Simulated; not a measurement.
# Band gap of InTe (GaSe-type monolayer) from density functionals to GW, part 2 of 2

Wanted: a ladder of band gaps for InTe (GaSe-type monolayer), cheapest first.

Density functionals, hybrids and G0W0, plane waves, PAW. Known limits of the many-body steps: not at the basis limit; coarse mesh for a sheet; no spin-orbit coupling.

So far. Step 4 (HSE06 on the 6×6×1 mesh): The gap stands +0.67 eV against PBE. Step 5 (PBE0 on the 6×6×1 mesh): The gap stands +1.29 eV against PBE.

In doubt: masses and optical values from hybrid runs of this build are listed as unsure (step 7), which bears on the screening that GW takes from such a start.

### 6. G0W0@PBE, 6×6×1 mesh, 1502 empty bands, screening to 110 eV, PAW set soft_1 files

Now the one-shot GW correction: screening in the RPA, then the self-energy of the levels asked for. This step takes PAW set soft_1 files.

This step: G0W0 on PBE, plane waves, PAW; PAW set soft_1.

The input, input.yaml:

```yaml
crystal:
  lattice:
    - [4.387624837, 0.0, 0.0]
    - [-2.1938124185, 3.7997945711, 0.0]
    - [0.0, 0.0, 34.4]
  atoms:
    - { symbol: In, position: [0.3333333333, 0.6666666667, 0.541019175] }
    - { symbol: In, position: [0.3333333333, 0.6666666667, 0.458980825] }
    - { symbol: Te, position: [0.6666666667, 0.3333333333, 0.5811509053] }
    - { symbol: Te, position: [0.6666666667, 0.3333333333, 0.4188490947] }
  periodic: [true, true, false]
kpoints:
  mp_grid: { grid: [6, 6, 1] }
hamiltonian:
  xc: pbe
  pseudopotentials: { kind: paw, paw: { folder: soft_1 } }
scf:
  occupations: { method: fixed }
  convergence: { dr2_threshold: 1.0e-10 }
gw:
  n_empty_bands: 1502
  ecut_chi: 110.0
  qp_bands: [v2, c2]
  qp_kpoints: band_edges
  screening: { model: contour_deformation }
```

Started as:

```
$ dft run input.yaml --threads 3 --pin off --max-ram 92160MiB --backend cuda --events-out ev --progress --plain --runs-dir out --devices 1 --max-vram 13GiB
```

Numbers of over 12 decimals in the logs are rounded to 6 here.

Log:

```text
GPUs: using 1 of 1 available (devices: 1).
[...]
GPU FFT provider: cuFFT
GPU libraries: cuBLAS 13.8.2, cuFFT 12.4.0, cuSOLVER 12.3.4
Crystal: 4 atoms, lattice volume = 573.519 Å³
Basis set: ecut = 420 eV, 11293 PW (Γ)
Bands: 35, of which v1, the nominal top of the filled ones, is band 29 counted from 1 (28 counted from 0)
Symmetry: 12 space group operations
[...]
k-points: 7 of 36 (time reversal used)
[...]
1    31     -2.7545    -7.1726    -3.5063   -10.9307  0.7550    -2.5007    -2.5028  root
[...]
6    28     -6.7006   -13.9420     1.1295   -12.0313  0.7255    -7.5076    -7.4818  root
     6    29     -6.5221   -15.1518     1.6048   -12.7840  0.7003    -7.3176    -7.2850  root
     6    30     -3.1262    -9.7591    -3.4315   -13.5296  0.7439    -2.7839    -2.7873  root
     6    31     -3.0667    -6.1339    -3.1695    -9.4206  0.7579    -2.9491    -2.9495  root
[key lines of the parts left out:]
SCF converged after 12 iterations
Free energy (F): -25157.290211 eV
Fermi energy:    -5.433540 eV
```

The job ended after 91 s (1 × NVIDIA H100 80GB HBM3 (shared by 6 runs) with 3 threads of AMD EPYC 7R13 (Zen 3), shared host; peak memory 6.1 GiB).

This step gave:

| Property | Result |
| --- | --- |
| bands summed | 1531 |
| plane waves in the screening matrix | 1523 |
| G0W0 gap on the mesh | 2.360 eV |
| k of the valence top | 0, 0.1667, 0 |
| k of the conduction bottom | 0, 0, 0 |
| starting gap on the mesh | 1.356 eV |
| least direct G0W0 gap on the computed points | 2.377 eV |

The gap on the mesh goes from 1.36 eV to 2.36 eV, a correction of +1.00 eV. Between the two edge states, bare exchange in place of the xc potential would open the gap by 4.81 eV, and correlation takes back 3.81 eV. The start differs from the 1.33 eV found before because this mesh misses an edge.

### 7. G0W0@HSE06, 6×6×1 mesh, 698 empty bands, screening to 66 eV, PAW set soft_1 files

One-shot GW remembers its start. Another functional's orbitals and levels show by how much. Bands and cutoff are not those of the step before, so part of the change comes from them.

This step: G0W0 on HSE06, plane waves, PAW; PAW set soft_1.

Changes to input.yaml since step 6:

```diff
@@ -14,3 +14,3 @@
 hamiltonian:
-  xc: pbe
+  xc: hse06
   pseudopotentials: { kind: paw, paw: { folder: soft_1 } }
@@ -18,6 +18,5 @@
   occupations: { method: fixed }
-  convergence: { dr2_threshold: 1.0e-10 }
 gw:
-  n_empty_bands: 1502
-  ecut_chi: 110.0
+  n_empty_bands: 698
+  ecut_chi: 66.0
   qp_bands: [v2, c2]
```

Log:

```text
GPUs: using 1 of 1 available (devices: 1).
[...]
GPU FFT provider: cuFFT
GPU libraries: cuBLAS 13.8.2, cuFFT 12.4.0, cuSOLVER 12.3.4
Crystal: 4 atoms, lattice volume = 573.519 Å³
Basis set: ecut = 420 eV, 11293 PW (Γ)
Bands: 35, of which v1, the nominal top of the filled ones, is band 29 counted from 1 (28 counted from 0)
Symmetry: 12 space group operations
[...]
k-points: 7 of 36 (time reversal used)
[...]
1    30     -3.0439    -9.8961    -3.0107   -13.3694  0.7838    -2.5775    -2.5814  root
     1    31     -2.5635    -6.8724    -3.2168   -10.3999  0.7892    -2.2508    -2.2527  root
[...]
6    28     -7.2696   -13.9629     1.1038   -12.4561  0.7650    -7.6762    -7.6726  root
     6    29     -7.1438   -15.1787     1.5297   -13.3203  0.7443    -7.4757    -7.4726  root
     6    30     -2.9947    -5.8475    -2.9351    -8.9885  0.7929    -2.7880    -2.7888  root
     6    31     -2.8706    -9.3986    -3.1248   -12.9668  0.7818    -2.4234    -2.4271  root
[key lines of the parts left out:]
Free energy (F): -25174.203248 eV
Fermi energy:    -5.904098 eV
```

It took 2.2 min on 1 × NVIDIA H100 80GB HBM3 (shared by 6 runs) with 3 threads; peak memory 3.5 GiB; 2.8 min of CPU time.

This step gave:

```
bands summed                                 : 727
plane waves in the screening matrix          : 651
G0W0 gap on the mesh                         : 2.823 eV
k of the valence top                         : 0, 0.1667, 0
k of the conduction bottom                   : 0, 0, 0
starting gap on the mesh                     : 2.030 eV
least direct G0W0 gap on the computed points : 2.836 eV
```

Against the run with 6×6×1 mesh, 1502 empty bands, screening to 110 eV, PAW set soft_1 files on PBE, the gap moves by +0.46 eV, while the start moved by +0.67 eV.

### 8. Gap and cost by level

Times are wall times on 1 × NVIDIA H100 80GB HBM3 (shared by 6 runs) with 3 threads of AMD EPYC 7R13 (Zen 3), shared host, good to a factor of about two. G0W0 rows are gaps on the mesh, lowered by the amount that the mesh misses the start's edges, a rough step that assumes the same correction there, and left as they are where G0W0 moved an edge. Each GW time includes its own self-consistent start, and the row with a band path holds that path's cost.

```csv
level,mesh,"empty bands, cutoff",gap (eV),least direct gap (eV),time
PBE,6×6×1,-,1.33,1.38,13 s
PBE+SOC,6×6×1,-,1.22,1.23,15 s
HSE06,6×6×1,-,1.99,2.03,39 s
PBE0,6×6×1,-,2.62,2.66,35 s
G0W0@PBE,6×6×1,"1502, 110 eV",2.33,-,91 s
G0W0@HSE06,6×6×1,"698, 66 eV",2.78,-,2.2 min
```

### 9. What came out

```yaml
pbe: 1.33 eV
pbe_soc: 1.22 eV
hse06: 1.99 eV
pbe0: 2.62 eV
g0w0_pbe: 2.33 eV (1531 bands)
g0w0_hse06: 2.78 eV (727 bands)
how_g0w0_is_read: gap on the mesh, lowered by the amount that the mesh misses the start's edges, a rough step that assumes the same correction there
known_limits: not at the basis limit; coarse mesh for a sheet; no spin-orbit coupling
```

No functional comes within 0.25 eV of G0W0@PBE. Of the functionals, PBE0 lies nearest G0W0@PBE (+0.29 eV), at 0.39 times its time. The G0W0 values span 0.46 eV over their starting points, which themselves span 0.67 eV; the highest and lowest are at different counts of bands, so the spread is not like for like. PBE0 lies 0.63 eV above HSE06, from the long-range exchange that HSE06 screens away. Spin-orbit coupling changes the PBE gap by −0.10 eV; only rows marked SOC hold it. The G0W0 rows differ in bands and cutoff, so their differences hold a basis part of either sign. Bands and cutoff are finite, so the gap is not at the basis limit. The miss can reach some tenths of an eV and take either sign; the mesh is an error of its own. The mesh in the plane is coarse for a sheet; gap and any exciton binding can still move on denser ones.

[Paths, hosts, dates, memory and timing lines, banners, echoed tables and standing remarks are left out of the program output.]

[Logs are printed without paths, hosts, clocks, repeated set-up lines and the standing remarks that a program may print on its own settings, such as how far it seeks lower states.]

[Runs of the session that timed out or met a known fault of the program may be left out.]

[Cells called generated may have been cut or substituted from an entry of the Crystallography Open Database or the Materials Project.]

[Hosts, paths, dates, database ids (printed as entryN), source tags and the programs' standing remarks are cut or masked in the printed files.]
